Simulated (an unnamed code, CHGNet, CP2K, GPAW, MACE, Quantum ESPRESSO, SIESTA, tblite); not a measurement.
# SIESTA on random packing of Na45P55 (at. %) (65 atoms): settings against a plane-wave reference

Aim: run random packing of Na45P55 (at. %) (65 atoms) in SIESTA and see how near its forces come to a plane-wave reference.

Calculated with SIESTA 5.4.2; the method is named at each step.

## 1. The structure

The cell holds 65 atoms: 29 Na and 36 P. Its edges and angles: a = 11.120 Å, b = 11.120 Å, c = 11.120 Å, α = 90.0°, β = 90.0°, γ = 90.0°. 65 atoms (29 Na, 36 P) packed at random in a cube at 2.15 g/cm³ and pushed apart as soft spheres; a start for melting by ab initio MD, not an equilibrated structure. Then every atom was moved at random, 0.05 Å r.m.s. a Cartesian component.

The yardstick, on the same geometry:

| Property | Result |
| --- | --- |
| method | Kohn-Sham DFT, PBE, SSSP efficiency 1.3.0 pseudopotentials, plane waves (Quantum ESPRESSO 7.5); sssp-pbe-1.3.0-efficiency, cutoffs 45/360 Ry, Γ point |
| r.m.s. force component | 0.7847 eV/Å |
| longest force | 2.947 eV/Å |
| pressure | 3.152 GPa |
| time | 2.7 min on 4 MPI ranks of Arm Neoverse V1, shared host |
| CPU time | 11 min |

## 2. PBE, DZP, shift 0.01 Ry, mesh 500 Ry

Method: Kohn-Sham DFT, PBE, PseudoDojo 0.4.1 norm-conserving pseudopotentials (converted to PSML), numerical atomic orbitals (DZP), diagonalisation.

The .psml files are PseudoDojo norm-conserving potentials that we converted to this format, checked against plane waves on the same files for H, C, O, Si, Ge and Ca alone.

input.fdf

```
SystemLabel cell
NumberOfAtoms 65
NumberOfSpecies 2
%block ChemicalSpeciesLabel
  1 11 Na
  2 15 P
%endblock ChemicalSpeciesLabel
LatticeConstant 1.0 Ang
%block LatticeVectors
  11.11950 0.00000 0.00000
  0.00000 11.11950 0.00000
  0.00000 0.00000 11.11950
%endblock LatticeVectors
PAO.BasisSize DZP
PAO.EnergyShift 0.01 Ry
XC.Functional GGA
XC.Authors PBE
MeshCutoff 500 Ry
%block kgrid_Monkhorst_Pack
  1 0 0 0.0
  0 1 0 0.0
  0 0 1 0.0
%endblock kgrid_Monkhorst_Pack
SolutionMethod diagon
OccupationFunction FD
ElectronicTemperature 580 K
SCF.Mixer.Method Pulay
SCF.Mixer.Weight 0.05
SCF.Mixer.History 8
SCF.Mix Hamiltonian
MaxSCFIterations 300
SCF.DM.Tolerance 1e-04
SCF.H.Tolerance 1.0e-3 eV
WriteForces T
Write.HirshfeldPop T
Write.VoronoiPop T
Write.DM F
Write.H F
XML.Write F
AtomicCoordinatesFormat Fractional
%block AtomicCoordinatesAndAtomicSpecies
  0.96906 0.77913 0.04266 1
  0.43205 0.02577 0.61207 1
  0.94372 0.06404 0.03190 1
  0.21000 0.99836 0.19498 1
  0.55331 0.74467 0.19161 1
  0.72098 0.30797 0.97953 1
  0.88706 0.31675 0.76432 1
  0.41064 0.31145 0.18423 1
  0.10424 0.81824 0.38423 1
  0.12942 0.12751 0.74139 1
  0.19847 0.06438 0.45646 1
  0.81160 0.17016 0.22307 1
  0.36733 0.89733 0.37189 1
  0.47864 0.34497 0.94716 1
  0.72024 0.02050 0.49861 1
  0.03969 0.18165 0.31123 1
  0.96241 0.00999 0.46180 1
  0.32168 0.96007 0.96869 1
  0.36469 0.67531 0.46691 1
  0.59276 0.80266 0.48413 1
  0.02725 0.58369 0.33366 1
  0.52565 0.50157 0.52012 1
  0.13162 0.89288 0.62761 1
  0.30817 0.77484 0.14613 1
  0.90357 0.93248 0.23611 1
  0.84641 0.68478 0.84761 1
  0.13082 0.84981 0.87191 1
  0.70230 0.01762 0.04071 1
  0.64071 0.35623 0.27545 1
  0.49710 0.81905 0.89907 2
  0.21104 0.24158 0.93765 2
  0.46091 0.07671 0.22810 2
  0.49484 0.70516 0.66194 2
  0.69809 0.29491 0.50096 2
  0.66373 0.54327 0.80537 2
  0.90516 0.90970 0.85656 2
  0.75495 0.11255 0.78570 2
  0.70632 0.78551 0.01155 2
  0.96774 0.32444 0.52666 2
  0.43258 0.10699 0.83941 2
  0.30555 0.22107 0.61219 2
  0.77029 0.71342 0.34410 2
  0.26781 0.40511 0.86169 2
  0.17931 0.21896 0.12940 2
  0.74419 0.51309 0.59038 2
  0.91819 0.38081 0.27642 2
  0.44397 0.45939 0.74962 2
  0.33310 0.85436 0.75838 2
  0.46251 0.18653 0.45015 2
  0.26210 0.41676 0.58566 2
  0.74019 0.56272 0.22225 2
  0.67134 0.92521 0.29838 2
  0.36656 0.48821 0.33972 2
  0.12232 0.50045 0.05756 2
  0.93160 0.01226 0.70023 2
  0.59414 0.18410 0.62840 2
[... 5 atom lines left out ...]
  0.89963 0.56093 0.07844 2
  0.48798 0.51561 0.13212 2
  0.15473 0.57954 0.54617 2
  0.20507 0.40721 0.23649 2
%endblock AtomicCoordinatesAndAtomicSpecies
```

The run is started by

```
$ OMP_NUM_THREADS=1 mpirun -np 2 siesta < input.fdf > output.txt
```

The program printed:

```text
Version         : 5.4.2
reinit: System Name:
reinit: System Label: cell
initatom: Reading input for the pseudopotentials and atomic orbitals ----------
Species number:   1 Atomic number:   11 Label: Na
Species number:   2 Atomic number:   15 Label: P
Ground state valence configuration (from tables):   3s01  3p00  3d00  4f00
Ground state valence configuration (from tables):   3s02  3p03  3d00  4f00
---- Processing specs for species: Na
GGA--PBE XC_GGA_X_PBE--XC_GGA_C_PBE pb
Semicore shell(s) with  8 electrons included in the valence for Na
---- Processing specs for species: P
GGA--PBE XC_GGA_X_PBE--XC_GGA_C_PBE pb
Semicore shell(s): 2s 2p
Fallback to non-perturbative polarization scheme for Na
Please see the manual if this is not desired in principle
Na pseudopotential only contains V_ls up to l=1 -- lmxkb reset.
P pseudopotential only contains V_ls up to l=2 -- lmxkb reset.
Using PAO.SplitTailNorm
%block ChemicalSpeciesLabel
    1   11 Na                      # Species index, atomic number, species label
    2   15 P                       # Species index, atomic number, species label
%endblock ChemicalSpeciesLabel
%block PAO.Basis                 # Define Basis set
Na                    4                    # Species label, number of l-shells
 n=2   0   1                         # n, l, Nzeta
   2.609
   1.000
 n=3   0   2                         # n, l, Nzeta
   8.808      6.635
   1.000      1.000
 n=2   1   1                         # n, l, Nzeta
   3.003
   1.000
 n=3   1   1                         # n, l, Nzeta
   8.808
   1.000
P                     2                    # Species label, number of l-shells
 n=3   0   2                         # n, l, Nzeta
   4.859      3.414
   1.000      1.000
 n=3   1   2 P   1                   # n, l, Nzeta, Polarization, NzetaPol
   6.081      4.321
   1.000      1.000
%endblock PAO.Basis
coor:   Atomic-coordinates input format  =     Fractional
siesta: System type = bulk
initatomlists: Number of atoms, orbitals, and projectors:     65   729   880
siesta: ******************** Simulation parameters ****************************
Total number of electrons:   441.000000
Total ionic charge:   441.000000
 Kpoints in:            1 . Kpoints trimmed:            1
siesta: k-grid: Number of k-points = 1
siesta: k-points from Monkhorst-Pack grid
siesta: k-cutoff (effective) =     5.560 Ang
siesta: k-point supercell and displacements
siesta: k-grid:     1     0     0      0.000
siesta: k-grid:     0     1     0      0.000
siesta: k-grid:     0     0     1      0.000
                     ====================================
                        Single-point calculation
                     ====================================
outcell: Unit cell vectors (Ang):
       11.119500    0.000000    0.000000
        0.000000   11.119500    0.000000
        0.000000    0.000000   11.119500
outcell: Cell vector modules (Ang)   :   11.119500   11.119500   11.119500
outcell: Cell angles (23,13,12) (deg):     90.0000     90.0000     90.0000
outcell: Cell volume (Ang**3)        :   1374.8515
Gamma-point calculation with multiply-connected orbital pairs
Gamma-point calculation with multiply-connected orbital pairs
Folding of H and S implicitly performed
Folding of H and S implicitly performed
new_DM -- step:     1
Initializing Density Matrix...
Attempting to read DM from file... Failed...
DM filled with atomic data:
InitMesh: MESH = 150 x 150 x 150 = 3375000
InitMesh: Mesh cutoff (required, used) =   500.000   502.937 Ry
stepf: Fermi-Dirac step function
        iscf     Eharris(eV)        E_KS(eV)     FreeEng(eV)     dDmax    Ef(eV) dHmax(eV)
   scf:    1   -42696.663485   -42783.654736   -42783.960567  0.857440 -4.280578  9.760186
   scf:    2   -42801.029353   -42793.963125   -42794.293196  0.154501 -4.241947  7.024761
   scf:    3   -42802.724690   -42799.700222   -42800.076794  0.190785 -4.197444  4.213784
   scf:    4   -42802.390923   -42801.306295   -42801.698416  0.055744 -4.178841  3.262634
   scf:    5   -42802.441462   -42801.969317   -42802.369190  0.046592 -4.168844  2.551139
   scf:    6   -42802.629948   -42802.375659   -42802.777562  0.037892 -4.167175  1.653038
[...]
scf:   20   -42802.774509   -42802.774502   -42803.183529  0.000063 -4.204385  0.001695
   scf:   21   -42802.774517   -42802.774509   -42803.183530  0.000059 -4.204432  0.001201
   scf:   22   -42802.774522   -42802.774516   -42803.183531  0.000060 -4.204457  0.000931
SCF Convergence by DM+H criterion
max |DM_out - DM_in|         :     0.0000600973
max |H_out - H_in|      (eV) :     0.0009311074
SCF cycle converged after 22 iterations
Using DM_out to compute the final energy and forces
siesta: E_KS(eV) =           -42802.7745
siesta: E_KS - E_eggbox =    -42802.7745
siesta: Atomic forces (eV/Ang):
     1    0.560973   -0.210044    0.784408
     2    0.032927   -1.792178    0.581296
     3    1.150241    0.667813   -0.722271
     4   -0.233276   -0.000615   -0.187226
     5    0.026853   -0.168769   -0.218571
     6   -0.298633    0.516811   -0.388501
[...]
63    0.120777    1.176923    0.995700
    64   -0.565561   -0.054554    1.015222
    65   -1.153030    0.355994   -0.191462
----------------------------------------
   Tot    0.029786    0.034596    0.036207
----------------------------------------
   Max    2.767116
   Res    0.793440    sqrt( Sum f_i^2 / 3N )
----------------------------------------
   Max    2.767116    constrained
Stress tensor Voigt[x,y,z,yz,xz,xy] (kbar):      -29.81      -41.02      -30.33        5.88        3.75       -6.19
(Free)E + p*V (eV/cell)   -42774.2485
Target enthalpy (eV/cell)   -42803.1835
siesta: Program's energy decomposition (eV):
siesta: Ebs     =    -10296.482089
siesta: Eions   =     56199.173504
siesta: Ena     =      6796.175614
siesta: Ekin    =     24370.363100
siesta: Enl     =    -10644.924135
siesta: DEna    =       277.119201
siesta: DUscf   =         8.937738
siesta: Ex      =     -6903.890130
siesta: Ec      =      -507.382401
siesta: Exc     =     -7411.272530
siesta: Eharris =    -42802.774522
siesta: Etot    =    -42802.774516
siesta: FreeEng =    -42803.183531
siesta: Final energy (eV):
siesta:  Band Struct. =  -10296.482089
siesta:       Kinetic =   24370.363100
siesta:       Hartree =   17085.507608
siesta:         Exch. =   -6903.890130
siesta:         Corr. =    -507.382401
siesta:   Exch.-corr. =   -7411.272530
siesta:  Ion-electron =  -59645.222876
siesta:       Ion-ion =  -17202.149817
siesta:         Total =  -42802.774516
siesta:         Fermi =      -4.204457
siesta: Stress tensor (static) (eV/Ang**3):
siesta:    -0.018606   -0.003864    0.002343
siesta:    -0.003864   -0.025600    0.003673
siesta:     0.002343    0.003673   -0.018932
siesta: Cell volume =       1374.851455 Ang**3
siesta: Pressure (static):
siesta:                Solid            Molecule  Units
siesta:           0.00022922          0.00040860  Ry/Bohr**3
siesta:           0.02104594          0.03751568  eV/Ang**3
siesta:          33.71931317         60.10675261  kBar
    Orbital volume contribution        =          57.388565 eV
    (Free)E + p_basis*V_orbitals       =      -42745.794967 eV
    (Free)Eharris+ p_basis*V_orbitals  =      -42745.794973 eV
Hirshfeld Atomic Populations:
Atom #   charge [q] valence [e]  Species
     1     0.086190    8.913810  Na
     2     0.099763    8.900237  Na
     3     0.073724    8.926276  Na
     4     0.053330    8.946670  Na
     5     0.090737    8.909263  Na
     6     0.122658    8.877342  Na
[...]
30     0.000899    4.999101  P
    31    -0.031964    5.031964  P
    32    -0.172731    5.172731  P
    33    -0.117751    5.117751  P
    34    -0.043647    5.043647  P
    35    -0.053550    5.053550  P
[...]
--------------------
 Total     0.000008
Voronoi Atomic Populations:
Atom #   charge [q] valence [e]  Species
[...]
27     0.082675    8.917325  Na
    28     0.118711    8.881289  Na
    29     0.123541    8.876459  Na
[...]
63    -0.191730    5.191730  P
    64    -0.063772    5.063772  P
    65    -0.019919    5.019919  P
--------------------
 Total     0.000008
```

Banners, paths, timers and routine set-up lines are dropped from the logs unmarked, and long logs keep their key lines alone; longer cuts are marked.

Numbers from this run, and their distance from the reference:

* r.m.s. force component: 0.7934 eV/Å
* r.m.s. difference of force components: 90.04 meV/Å
* longest difference of force vectors: 404.2 meV/Å
* force difference over r.m.s. force: 11.47 %
* slope of forces against the reference's: 1.005
* correlation of force components: 0.9936
* pressure: 3.372 GPa
* pressure difference: 0.2196 GPa

Length of the force difference by element (eV/Å):

| element | atoms | mean | most |
| --- | --- | --- | --- |
| Na | 29 | 0.084 | 0.19 |
| P | 36 | 0.17 | 0.40 |

Local excerpt of 10 atoms (numbers count through the whole input) about P33, which bears the longest force; x, y, z are measured from there.

| atom | x | y | z | distance (Å) | Hirshfeld charge (e) | Fx | Fy | Fz (eV/Å) |
| --- | --- | --- | --- | --- | --- | --- | --- | --- |
| P33 | 0.00 | 0.00 | 0.00 | 0.00 | -0.12 | -0.84 | 0.13 | 2.77 |
| Na20 | 1.09 | 1.08 | -1.98 | 2.50 | 0.11 | 1.00 | -0.14 | 0.19 |
| Na19 | -1.45 | -0.33 | -2.17 | 2.63 | 0.08 | -0.90 | 0.28 | 0.39 |
| P48 | -1.80 | 1.66 | 1.07 | 2.67 | -0.12 | 1.92 | -1.23 | -0.88 |
| Na22 | 0.34 | -2.26 | -1.58 | 2.78 | 0.10 | -0.11 | -0.94 | -0.20 |
| P30 | 0.03 | 1.27 | 2.64 | 2.93 | 0.00 | 0.87 | -0.06 | 0.12 |
| P47 | -0.57 | -2.73 | 0.97 | 2.96 | 0.00 | -0.20 | 0.74 | -1.00 |
| P35 | 1.88 | -1.80 | 1.59 | 3.05 | -0.05 | -0.86 | -1.22 | -2.12 |
| P45 | 2.77 | -2.14 | -0.80 | 3.59 | 0.00 | 0.86 | -0.54 | 2.00 |
| Na2 | -0.70 | 3.57 | -0.55 | 3.67 | 0.10 | 0.03 | -1.79 | 0.58 |

Forces lie 11 % from the reference's.

## 3. revPBE, PBE potentials, DZP, shift 0.01 Ry, mesh 500 Ry

Method: Kohn-Sham DFT, revPBE, PseudoDojo 0.4.1 norm-conserving pseudopotentials (converted to PSML), numerical atomic orbitals (DZP), diagonalisation.

Edit input.fdf of step 2 so:

```diff
@@ -16,3 +16,3 @@
 XC.Functional GGA
-XC.Authors PBE
+XC.Authors revPBE
 MeshCutoff 500 Ry
```

The program printed:

```text
Version         : 5.4.2
reinit: System Name:
reinit: System Label: cell
initatom: Reading input for the pseudopotentials and atomic orbitals ----------
Species number:   1 Atomic number:   11 Label: Na
Species number:   2 Atomic number:   15 Label: P
Ground state valence configuration (from tables):   3s01  3p00  3d00  4f00
[... lines left out ...]
        iscf     Eharris(eV)        E_KS(eV)     FreeEng(eV)     dDmax    Ef(eV) dHmax(eV)
[... lines left out ...]
SCF Convergence by DM+H criterion
[... lines left out ...]
SCF cycle converged after 24 iterations
[... lines left out ...]
   Max    2.848982
[... lines left out ...]
   Max    2.848982    constrained
Stress tensor Voigt[x,y,z,yz,xz,xy] (kbar):      -40.34      -51.90      -40.98        5.97        3.69       -6.25
[... lines left out ...]
siesta: FreeEng =    -42832.876058
[... lines left out ...]
siesta:         Fermi =      -4.142508
[... lines left out ...]
siesta:           0.02771687          0.04452965  eV/Ang**3
siesta:          44.40731844         71.34435940  kBar
    Orbital volume contribution        =          58.303771 eV
    (Free)E + p_basis*V_orbitals       =      -42774.572288 eV
    (Free)Eharris+ p_basis*V_orbitals  =      -42774.572289 eV
Hirshfeld Atomic Populations:
Atom #   charge [q] valence [e]  Species
     1     0.086638    8.913362  Na
     2     0.099333    8.900667  Na
     3     0.074592    8.925408  Na
[...]
30     0.002648    4.997352  P
    31    -0.031481    5.031481  P
    32    -0.176380    5.176380  P
[...]
--------------------
 Total     0.000004
Voronoi Atomic Populations:
Atom #   charge [q] valence [e]  Species
[...]
28     0.121513    8.878487  Na
    29     0.126390    8.873610  Na
[...]
64    -0.065007    5.065007  P
    65    -0.018003    5.018003  P
--------------------
 Total     0.000004
```

Compared with the plane-wave run:

```
r.m.s. force component                  : 0.8152 eV/Å
r.m.s. difference of force components   : 86.16 meV/Å
longest difference of force vectors     : 344.8 meV/Å
force difference over r.m.s. force      : 10.98 %
slope of forces against the reference's : 1.034
correlation of force components         : 0.9949
pressure                                : 4.441 GPa
pressure difference                     : 1.288 GPa
```

Against the first run (11 %), the force difference from the reference is 11 %; the model has changed, so this is no error of the program alone.

(Continued in part 2 of 2.)

[Also dropped from logs without a mark: logging warnings of Python, and SIESTA's first energy breakdown and zero terms.]

[Logs are printed without paths, hosts, clocks, repeated set-up lines and the standing remarks that a program may print on its own settings, such as how far it seeks lower states.]

[Hosts, paths, dates, database ids (printed as entryN), source tags and the programs' standing remarks are cut or masked in the printed files.]

[In the cut log the line «Semicore shell(s)» belongs to another species than the heading above it.]
